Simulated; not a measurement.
# 1T-PtSe2 monolayer in a perpendicular field, part 2 of 4

What dipole does a perpendicular field induce in the 1T-PtSe2 monolayer, and does the gap follow? A positive field points along +c.

Plane-wave DFT, PBE-D3(BJ), built-in PAW (the session's first sound run).

So far. Step 2 (Relaxing the slab): The lattice constant a goes from 3.750 to 3.707 Å.

### 3. Atoms held, field 0

A sawtooth potential applies the field, turning back in the middle of the vacuum. With the dipole correction the typed value is the field outside the slab. The induced dipole is small, so the SCF threshold is tight.

The cell differs from the one that the last finished run ended in (c 28.335 → 20.649 Å).

The input, input.yaml:

```yaml
crystal:
  lattice:
    - [3.7068765402, 0.0, 0.0]
    - [-1.8534382701, 3.2102492525, 0.0]
    - [0.0, 0.0, 20.6491857696]
  atoms:
    - { symbol: Se, position: [0.6666666667, 0.3333333333, 0.4358525368] }
    - { symbol: Pt, position: [0.0, 0.0, 0.5] }
    - { symbol: Se, position: [0.3333333333, 0.6666666667, 0.5641474632] }
kpoints:
  mp_grid: { grid: [12, 12, 1] }
  band_path:
    path: [[0, 0, 0], [0.5, 0, 0], [0.33333333, 0.33333333, 0], [0, 0, 0]]
    npoints: 16
hamiltonian:
  xc: pbe
  dispersion: d3bj
scf:
  occupations: { method: fermi_dirac, width: 0.02585 }
  convergence: { dr2_threshold: 1.0e-10 }
efield:
  axis: 3
  dipole_correction: true
  ramp_position: 0.97
  ramp_width: 0.06
  amplitude: 0
output:
  dos: { projected: true, e_range: [-6, 5] }
  bader: true
  write_potential: true
  write_density: true
  volumetric_format: npy
  elf: true
```

Run with:

```bash
> dft run input.yaml --threads 4 --pin off --max-ram 6144MiB --backend cpu --events-out ev --progress --plain --runs-dir out
```

Numbers of over 12 decimals in the logs are rounded to 6 here.

Log:

```text
[...]
Crystal: 3 atoms, lattice volume = 245.725 Å³
Basis set: ecut = 420 eV, 4821 PW (Γ)
Bands: 30, of which v1, the nominal top of the filled ones, is band 25 counted from 1 (24 counted from 0)
Symmetry: 6 space group operations
k-points: 19 of 144 (time reversal used)
[...]
SCF iter   1: F=—  HF=-23463.248157 eV  |F-HF|=—  |Δ(HF+E_count)|=         —  Δρ=1.64e-3  dr2=7.13e-3  ethr=1.77e-3  p=0.000 e·Å  D=2.38e-14 V/Å  ΔV_dip=-0.00 eV  dr2_dipole=9.39e-10  V_vac-E_F(+/−)=4.95/4.95 eV  ⟨swp⟩=8.9  Hψ=2709  notcnv=0
efield: sawtooth ramp at fractional position 0.9700 (set: `efield.ramp_position`, or a place that a band, a saddle search or an elastic batch's reference lends), width 0.0600; the density the first Hamiltonian is built on has a dipole p = 0.000 e·Å; the dipole correction subtracts the counter field D = 2.38e-14 V/Å, which shifts the + side's vacuum level by -0.00 eV against the − side's; the planar-averaged density in the ramp window peaks in size at 1.2e-5 e/Å³
[...]
SCF iter   2: F=—  HF=-23463.247899 eV  |F-HF|=—  |Δ(HF+E_count)|=   2.58e-4  Δρ=9.72e-4  dr2=3.95e-3  ethr=1.43e-5  p=-0.000 e·Å  D=-6.47e-6 V/Å  ΔV_dip=0.00 eV  dr2_dipole=2.21e-8  V_vac-E_F(+/−)=4.98/4.98 eV  ⟨swp⟩=2.6  Hψ=1114  notcnv=0  defer=18
[...]
SCF iter  10: F=-23463.247704 eV  HF=-23463.247704 eV  |F-HF|=0.00e0  |Δ(HF+E_count)|=   2.45e-9  Δρ=1.39e-7  dr2=9.41e-11  ethr=1.00e-12  p=0.000 e·Å  D=1.41e-7 V/Å  ΔV_dip=-0.00 eV  dr2_dipole=9.29e-13  V_vac-E_F(+/−)=4.95/4.95 eV  ⟨swp⟩=8.1  Hψ=1998  notcnv=0
SCF 1 converged in 10 iterations: F = -23463.247704 eV  dr2 = 9.41e-11
[...]
NSCF: frozen V_eff on 49 k-points
efield: sawtooth ramp at fractional position 0.9700 (kept from the solve that this one continues, or follows in the run), width 0.0600; the density the first Hamiltonian is built on has a dipole p = 0.000 e·Å; the dipole correction subtracts the counter field D = 1.41e-7 V/Å, which shifts the + side's vacuum level by -0.00 eV against the − side's; the planar-averaged density in the ramp window peaks in size at 1.3e-5 e/Å³
WARN: The output density's exchange-correlation potential varies sharply where the density is thin. Do not read a vacuum level from v_tot or v_xc, or from such a field of the output density. On a cell that repeats whose density bears no net charge and no dipole along the vacuum's axis use v_es (v_loc + v_h of the components); under efield.dipole_correction with no amplitude use v_es + v_field, which holds any externa [...]
SCF converged after 10 iterations
Free energy (F): -23463.247704 eV
[...]
Internal energy: -23463.247704 eV  (E = F + TS)
E sigma→0 (E₀):  -23463.247704 eV
Fermi energy:    -0.529945 eV
Dipole field:    D = 0.000001 V/Å  (p = 0.000002 e·Å, saw-weighted, corrected)
Work function:   Φ+ = 4.9540 eV   Φ− = 4.9541 eV
Levels:          The Fermi level and band energies are counted from a zero that moves with the ramp; work functions are not
[...]
--- Band table (eV; the first three rows and the last of 19) ---
  k-point 0: bands = [... 21 lower, -2.5323, -1.9032, -1.2297, -1.2297, 1.7350, 1.7350, 3.2767, 3.9992, ... 1 higher]
  k-point 1: bands = [... 21 lower, -2.7718, -1.7719, -1.2902, -1.2257, 1.2352, 1.6210, 3.5332, 4.1261, ... 1 higher]
  k-point 2: bands = [... 21 lower, -3.2197, -1.5176, -1.4328, -1.2962, 0.4056, 1.4144, 4.0707, 4.4102, ... 1 higher]
  k-point 18: bands = [... 21 lower, -3.7621, -3.5381, -2.2108, -2.2108, 0.5473, 0.5473, 4.8180, 6.8825, ... 1 higher]
--- Bader charges: 3 sites ---
  site symbol  charge [e]  shift [e]
     0     Se     -0.0600     0.0029
     1     Pt      0.1201     0.0059
     2     Se     -0.0600     0.0029
  estimated error of the sums over rays = 3.4e-4 e
```

It took 35 s on 4 threads of Arm Neoverse N1, shared host; peak memory 0.6 GiB; 98 s of CPU time.

In the SCF lines HF is the Harris–Foulkes energy and dr2 the Hartree energy of the density residual, in eV; the loop may stop once dr2 is under the threshold and the program's other checks hold. Hψ counts applications of the Hamiltonian.

This step gave:

```yaml
gap_on_the_k_mesh: 1.379 eV
dipole_along_the_normal: 1.78e-6 e·Å
gap_along_the_path: 1.363 eV
smallest_direct_gap_along_the_path: 1.581 eV
ionisation_energy_upper_face: 5.649 eV
electron_affinity_upper_face: 4.286 eV
gap_the_smaller_of_path_and_mesh: 1.363 eV
```

Running mean over a fixed 2.7 Å (it still follows the layers) of the planar mean; the ramp of the sawtooth is left out. The electron's electrostatic potential energy less the Fermi level by z:

z (Å), electron's electrostatic potential energy less the Fermi level (eV) and a bar from the least value:
```
      3.0       4.95 ##############################
      3.5       4.95 ##############################
      4.0       4.95 ##############################
      4.5       4.95 ##############################
      5.0       4.95 ##############################
      5.5       4.94 ##############################
      6.0       4.91 ##############################
      6.5       4.75 ##############################
      7.0       4.10 ############################
      7.5       2.75 #########################
      8.0       1.09 #####################
      8.5      -1.22 ################
      9.0      -4.28 #########
      9.5      -7.00 ###
     10.0      -8.08 
     10.5      -8.16 
     11.0      -7.51 ##
     11.5      -5.21 #######
     12.0      -2.08 ##############
     12.5       0.51 ####################
     13.0       2.28 ########################
     13.5       3.74 ###########################
     14.0       4.64 #############################
     14.5       4.88 ##############################
     15.0       4.94 ##############################
     15.5       4.95 ##############################
     16.0       4.95 ##############################
     16.5       4.95 ##############################
     17.0       4.95 ##############################
     17.5       4.95 ##############################
```

The density of states has structure finer than the step of the table below, so its rows give means over 0.25 eV, whole bins alone (the curve runs from -6 to 2.66 eV). Peaks (eV: height): -5.830: 13.9, -5.560: 17.2, -5.090: 5.56, -4.400: 7.32, -4.290: 14.9, -2.970: 17.0, 0.920: 6.44.

Density of states against energy, zero at the Fermi level of the run, which the smearing sets inside the gap; means over each step:

energy (eV), density of states (states/eV a cell) and a bar:
```
    -5.75        4.7 #################
    -5.50        8.4 ##############################
    -5.25        3.0 ###########
    -5.00        2.6 #########
    -4.75        1.4 #####
    -4.50        4.1 ###############
    -4.25        5.5 ####################
    -4.00        2.3 ########
    -3.75        3.0 ###########
    -3.50        0.9 ###
    -3.25        0.7 ##
    -3.00        7.7 ############################
    -2.75        2.5 #########
    -2.50        1.2 ####
    -2.25        1.7 ######
    -2.00        3.9 ##############
    -1.75        2.4 ########
    -1.50        2.9 ###########
    -1.25        3.1 ###########
    -1.00        3.8 ##############
    -0.75        2.3 ########
    -0.50        0.0 
    -0.25        0.0 
     0.00        0.0 
     0.25        0.0 
     0.50        0.0 
     0.75        1.2 ####
     1.00        3.9 ##############
     1.25        2.1 #######
     1.50        4.3 ###############
     1.75        3.3 ############
     2.00        1.1 ####
     2.25        0.2 #
     2.50        0.0
```

Projected DOS per atom over height of the atomic layer and energy from the Fermi level. Layers: Se Pt Se from below.

Ten even steps from '0' (0.00 states/eV) to '9' (3.96 states/eV), each cell a mean:
```
000
000
323
111
222
000
000
000
101
313
222
222
111
131
191
010
050
262
131
131
383
252
```
Columns: height of the atomic layer (Å) from 9 to 11.6; rows upwards: energy from the Fermi level (eV) from -5.96 to 2.59.

Electronic bands along the path, in eV, zero at the Fermi level of the run, which the smearing sets inside the gap:

| point | band 22 | band 23 | band 24 | band 25 | band 26 | band 27 | band 28 | band 29 |
| --- | --- | --- | --- | --- | --- | --- | --- | --- |
| Γ | -2.00 | -1.37 | -0.70 | -0.70 | 2.27 | 2.27 | 3.81 | 4.53 |
| halfway | -2.95 | -1.32 | -1.05 | -1.00 | 0.68 | 1.85 | 4.83 | 5.24 |
| M | -3.01 | -2.66 | -2.49 | -2.17 | 1.71 | 2.00 | 3.97 | 5.46 |
| halfway | -3.06 | -3.02 | -1.95 | -1.68 | 1.21 | 1.54 | 4.75 | 6.55 |
| K | -3.23 | -3.01 | -1.68 | -1.68 | 1.08 | 1.08 | 5.35 | 7.41 |
| halfway | -2.97 | -1.60 | -1.41 | -0.79 | 1.03 | 1.15 | 5.50 | 5.53 |
| Γ | -2.00 | -1.37 | -0.70 | -0.70 | 2.27 | 2.27 | 3.81 | 4.53 |

Electrostatic potential energy in the ca plane at fractional y = 0.000, with atoms of Pt within 0.2 Å of it. With pseudopotentials it is smooth inside the atoms' cores, unlike the true potential.

Values in eV, 6 rows by 16 columns, each cell a mean:
```
  4   4   4   4   4   4   4  -1 -34 -28   2   4   4   4   4   4
  4   4   4   4   4   4   3   0 -10  -7   1   4   4   4   4   4
  4   4   4   4   4   4   2  -4   0  -1  -3   3   4   4   4   4
  4   4   4   4   4   4   2  -2  -1  -1  -2   3   4   4   4   4
  4   4   4   4   4   4   3   0 -19 -14   1   4   4   4   4   4
  4   4   4   4   4   4   4  -1 -37 -31   2   4   4   4   4   4
```
Columns run along c (16.0 Å, from fractional 0.08 to 0.86 of the cell; values clipped at the 3rd and 97th percentile), rows up along a (3.7 Å). Atoms in or near the plane, at fractional coordinates: Pt at (0.50, 0.00).

Valence density in the ca plane at fractional y = 0.000, with atoms of Pt within 0.2 Å of it. It is the smooth field of the valence electrons, not physical close to the nuclei.

Ten steps, logarithmic in the rise over the least value, from '0' (0 e/Å³) to '9' (11 e/Å³), each cell a mean:
```
00000000000000000001137999631000000000000000
00000000000000000001135777431100000000000000
00000000000000000011223444322110000000000000
00000000000000000012222222222210000000000000
00000000000000000012332222233210000000000000
00000000000000000012232222232210000000000000
00000000000000000011223333322110000000000000
00000000000000000001224565422100000000000000
00000000000000000001136898631100000000000000
00000000000000000000247999731000000000000000
```
Columns run along c (16.0 Å, from fractional 0.08 to 0.86 of the cell), rows up along a (3.7 Å). Atoms in or near the plane, at fractional coordinates: Pt at (0.50, 0.00).

ELF in the ca plane at fractional y = 0.000, with atoms of Pt within 0.2 Å of it. It is the smooth field of the valence electrons, not physical close to the nuclei.

Ten even steps from '0' (0.00) to '9' (0.68), each cell a mean:
```
00000000000000000001347999743100000000000000
00000000000000000012344787443210000000000000
00000000000000001345664444466543100000000000
00000000000000014688886334688886410000000000
00000000000000125899986323689998521000000000
00000000000000125799986323689997520000000000
00000000000000012467775434577764210000000000
00000000000000000123444565444321000000000000
00000000000000000001346898643100000000000000
00000000000000000001358999853100000000000000
```
Columns run along c (16.0 Å, from fractional 0.08 to 0.86 of the cell), rows up along a (3.7 Å). Atoms in or near the plane, at fractional coordinates: Pt at (0.50, 0.00).

The gap is 1.36 eV, with the valence edge 5.65 eV and the conduction edge 4.29 eV under the upper vacuum level. Spin-orbit coupling, left out in this run, matters for the bands of elements this heavy.

### 4. Atoms held, field 0.03 V/Å

input.yaml: that of step 3 with these lines changed.

```diff
@@ -25,6 +25,4 @@
   ramp_width: 0.06
-  amplitude: 0
+  amplitude: 0.03
 output:
-  dos: { projected: true, e_range: [-6, 5] }
-  bader: true
   write_potential: true
@@ -32,2 +30 @@
   volumetric_format: npy
-  elf: true
```

Log:

```text
[...]
Crystal: 3 atoms, lattice volume = 245.725 Å³
Basis set: ecut = 420 eV, 4821 PW (Γ)
Bands: 30, of which v1, the nominal top of the filled ones, is band 25 counted from 1 (24 counted from 0)
Symmetry: 6 space group operations
k-points: 19 of 144 (time reversal used)
[...]
k-point 0: bands = [... 21 lower, -2.5324, -1.9032, -1.2298, -1.2298, 1.7349, 1.7349, 3.2736, 3.9957, ... 1 higher]
  k-point 1: bands = [... 21 lower, -2.7719, -1.7720, -1.2902, -1.2257, 1.2352, 1.6209, 3.5285, 4.1243, ... 1 higher]
  k-point 2: bands = [... 21 lower, -3.2197, -1.5177, -1.4328, -1.2963, 0.4055, 1.4143, 4.0594, 4.4174, ... 1 higher]
  k-point 18: bands = [... 21 lower, -3.7622, -3.5382, -2.2119, -2.2098, 0.5466, 0.5478, 4.8179, 6.8753, ... 1 higher]
[key lines of the parts left out:]
SCF converged after 12 iterations
Free energy (F): -23463.247850 eV
Fermi energy:    -0.530013 eV
Dipole field:    D = 0.007173 V/Å  (p = 0.009741 e·Å, saw-weighted, corrected)
```

It took 19 s on 4 threads; peak memory 0.55 GiB.

The dipole is 0.00974 e·Å, and the gap 1.363 eV.

### 5. Atoms held, field -0.03 V/Å

input.yaml: that of step 4 with these lines changed.

```diff
@@ -25,3 +25,3 @@
   ramp_width: 0.06
-  amplitude: 0.03
+  amplitude: -0.03
 output:
```

Log:

```text
[...]
Crystal: 3 atoms, lattice volume = 245.725 Å³
Basis set: ecut = 420 eV, 4821 PW (Γ)
Bands: 30, of which v1, the nominal top of the filled ones, is band 25 counted from 1 (24 counted from 0)
Symmetry: 6 space group operations
k-points: 19 of 144 (time reversal used)
[...]
k-point 0: bands = [... 21 lower, -2.5324, -1.9032, -1.2298, -1.2298, 1.7350, 1.7350, 3.2736, 3.9957, ... 1 higher]
  k-point 1: bands = [... 21 lower, -2.7719, -1.7720, -1.2902, -1.2257, 1.2352, 1.6209, 3.5285, 4.1243, ... 1 higher]
  k-point 2: bands = [... 21 lower, -3.2197, -1.5177, -1.4328, -1.2963, 0.4055, 1.4143, 4.0594, 4.4174, ... 1 higher]
  k-point 18: bands = [... 21 lower, -3.7622, -3.5382, -2.2119, -2.2098, 0.5466, 0.5478, 4.8179, 6.8753, ... 1 higher]
[key lines of the parts left out:]
SCF converged after 12 iterations
Free energy (F): -23463.247850 eV
Fermi energy:    -0.530012 eV
Dipole field:    D = -0.007174 V/Å  (p = -0.009742 e·Å, saw-weighted, corrected)
```

Run time: 20 s. Hardware: 4 threads; peak memory 0.54 GiB; 55 s of CPU time.

The dipole is -0.00974 e·Å, and the gap 1.363 eV.

### 6. Single point, field 0.15 V/Å

input.yaml: that of step 5 with these lines changed.

```diff
@@ -25,3 +25,3 @@
   ramp_width: 0.06
-  amplitude: -0.03
+  amplitude: 0.15
 output:
```

Log:

```text
[...]
Crystal: 3 atoms, lattice volume = 245.725 Å³
Basis set: ecut = 420 eV, 4821 PW (Γ)
Bands: 30, of which v1, the nominal top of the filled ones, is band 25 counted from 1 (24 counted from 0)
Symmetry: 6 space group operations
k-points: 19 of 144 (time reversal used)
[...]
k-point 0: bands = [... 21 lower, -2.5341, -1.9043, -1.2311, -1.2311, 1.7337, 1.7337, 3.1967, 3.8936, ... 1 higher]
  k-point 1: bands = [... 21 lower, -2.7734, -1.7736, -1.2914, -1.2271, 1.2339, 1.6197, 3.4161, 4.0620, ... 1 higher]
  k-point 2: bands = [... 21 lower, -3.2211, -1.5212, -1.4321, -1.2976, 0.4041, 1.4130, 3.8566, 4.5049, ... 1 higher]
  k-point 18: bands = [... 21 lower, -3.7635, -3.5394, -2.2173, -2.2070, 0.5431, 0.5487, 4.8156, 6.8364, ... 1 higher]
[key lines of the parts left out:]
SCF converged after 12 iterations
Free energy (F): -23463.251357 eV
Fermi energy:    -0.531396 eV
Dipole field:    D = 0.035873 V/Å  (p = 0.048714 e·Å, saw-weighted, corrected)
```

The job ended after 19 s (4 threads; peak memory 0.54 GiB).

The dipole is 0.0487 e·Å, and the gap 1.363 eV.

### 7. Atoms held, field 0.25 V/Å

input.yaml: that of step 6 with these lines changed.

```diff
@@ -25,3 +25,3 @@
   ramp_width: 0.06
-  amplitude: 0.15
+  amplitude: 0.25
 output:
```

Log:

```text
[...]
Crystal: 3 atoms, lattice volume = 245.725 Å³
Basis set: ecut = 420 eV, 4821 PW (Γ)
Bands: 30, of which v1, the nominal top of the filled ones, is band 25 counted from 1 (24 counted from 0)
Symmetry: 6 space group operations
k-points: 19 of 144 (time reversal used)
[...]
k-point 0: bands = [... 21 lower, -2.5373, -1.9064, -1.2336, -1.2336, 1.7313, 1.7313, 3.0379, 3.6918, ... 1 higher]
  k-point 1: bands = [... 21 lower, -2.7761, -1.7765, -1.2934, -1.2295, 1.2314, 1.6173, 3.2095, 3.8985, ... 1 higher]
  k-point 2: bands = [... 21 lower, -3.2236, -1.5274, -1.4311, -1.3000, 0.4015, 1.4106, 3.5823, 4.3995, ... 1 higher]
  k-point 18: bands = [... 21 lower, -3.7660, -3.5418, -2.2231, -2.2060, 0.5388, 0.5481, 4.8112, 6.7908, ... 1 higher]
[key lines of the parts left out:]
SCF converged after 11 iterations
Free energy (F): -23463.257853 eV
Fermi energy:    -0.533980 eV
Dipole field:    D = 0.059808 V/Å  (p = 0.081218 e·Å, saw-weighted, corrected)
```

The job ended after 18 s (4 threads; peak memory 0.55 GiB).

The dipole is 0.0812 e·Å, and the gap 1.363 eV.

### 8. Atoms held, field -0.25 V/Å

input.yaml: that of step 7 with these lines changed.

```diff
@@ -25,4 +25,6 @@
   ramp_width: 0.06
-  amplitude: 0.25
+  amplitude: -0.25
 output:
+  dos: { projected: true, e_range: [-6, 5] }
+  bader: true
   write_potential: true
@@ -30 +32,2 @@
   volumetric_format: npy
+  elf: true
```

Log:

```text
[...]
Crystal: 3 atoms, lattice volume = 245.725 Å³
Basis set: ecut = 420 eV, 4821 PW (Γ)
Bands: 30, of which v1, the nominal top of the filled ones, is band 25 counted from 1 (24 counted from 0)
Symmetry: 6 space group operations
k-points: 19 of 144 (time reversal used)
[...]
k-point 2: bands = [... 21 lower, -3.2236, -1.5274, -1.4311, -1.3000, 0.4015, 1.4106, 3.5823, 4.3995, ... 1 higher]
  k-point 18: bands = [... 21 lower, -3.7660, -3.5418, -2.2231, -2.2060, 0.5388, 0.5481, 4.8112, 6.7908, ... 1 higher]
--- Bader charges: 3 sites ---
  site symbol  charge [e]  shift [e]
     0     Se     -0.0418     0.0029
     1     Pt      0.1200     0.0059
     2     Se     -0.0782     0.0029
  estimated error of the sums over rays = 3.3e-4 e
[key lines of the parts left out:]
SCF converged after 11 iterations
Free energy (F): -23463.257853 eV
Fermi energy:    -0.533980 eV
Dipole field:    D = -0.059808 V/Å  (p = -0.081218 e·Å, saw-weighted, corrected)
```

Run time: 34 s. Hardware: 4 threads; peak memory 0.58 GiB.

The dipole is -0.0812 e·Å, and the gap 1.363 eV.

(Part 2 of 4 ends here.)

[Logs are printed without paths, hosts, clocks, repeated set-up lines and the standing remarks that a program may print on its own settings, such as how far it seeks lower states.]

[Hosts, paths, dates, database ids (printed as entryN), source tags and the programs' standing remarks are cut or masked in the printed files.]

[Maps of the electrostatic potential energy from the program leave out the sawtooth potential of an applied field or a dipole correction, so their vacuum need not be flat; planar profiles and work functions include it.]

[The density of states shown here was stored with 400 of the rows of the run's finer table, so its peaks can read low, often by over a quarter, or be missed, and its means over a window can be off by a tenth or more.]
